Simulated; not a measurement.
## Work function of Sr(111): what the settings cost and change

The cell holds 7 atoms: 7 Sr. Its edges and angles: a = 4.299 Å, b = 4.299 Å, c = 39.062 Å, α = 90.0°, β = 90.0°, γ = 60.0°. Vacuum lies along c.

```
Sr
1.0
     4.29921    0.00000    0.00000
     2.14960    3.72322    0.00000
     0.00000    0.00000   39.06174
Sr
7
Direct
  0.00000 0.00000 0.23040
  0.33333 0.33333 0.32027
  0.66667 0.66667 0.41013
  0.00000 0.00000 0.50000
  0.33333 0.33333 0.58987
  0.66667 0.66667 0.67973
  0.00000 0.00000 0.76960
```

| Quantity | Value |
| --- | --- |
| method | plane-wave DFT, PBE, built-in PAW (and 8 further levels or steps) |
| program | unnamed code |
| settings of one run | metal Sr, face 111, setting PBE, built-in PAW (420 eV) |
| cost | 11 runs, 21 min in all on 4 threads of Arm Neoverse N1, shared host (the runs of this entry) |
| notes | The program’s warnings: xc potential rough in thin density. The ladder’s slabs use the tabulated experimental lattice constant (two decimals; a low-temperature value for the alkali metals). |
| work function, PBE, built-in PAW (420 eV) | 2.708 eV |
| work function, LDA, built-in PAW (420 eV) | 2.814 eV |
| work function, RPBE, built-in PAW (420 eV) | 2.643 eV |
| work function, r2SCAN, built-in PAW (500 eV) | 2.774 eV |
| work function, LDA, norm-conserving (925 eV) | 2.815 eV |
| work function, PBE, all layers relaxed | 2.672 eV |
| work function, PBE with spin-orbit coupling (420 eV) | 2.708 eV |

PBE on the default files gives 2.71 eV, and the settings tried spread the value from 2.64 to 2.81 eV. At one geometry LDA lies 0.11 eV above PBE.

[Logs are printed without paths, hosts, clocks, repeated set-up lines and the standing remarks that a program may print on its own settings, such as how far it seeks lower states.]

[Hosts, paths, dates, database ids (printed as entryN), source tags and the programs' standing remarks are cut or masked in the printed files.]

[Maps of the electrostatic potential energy from the program leave out the sawtooth potential of an applied field or a dipole correction, so their vacuum need not be flat; planar profiles and work functions include it.]
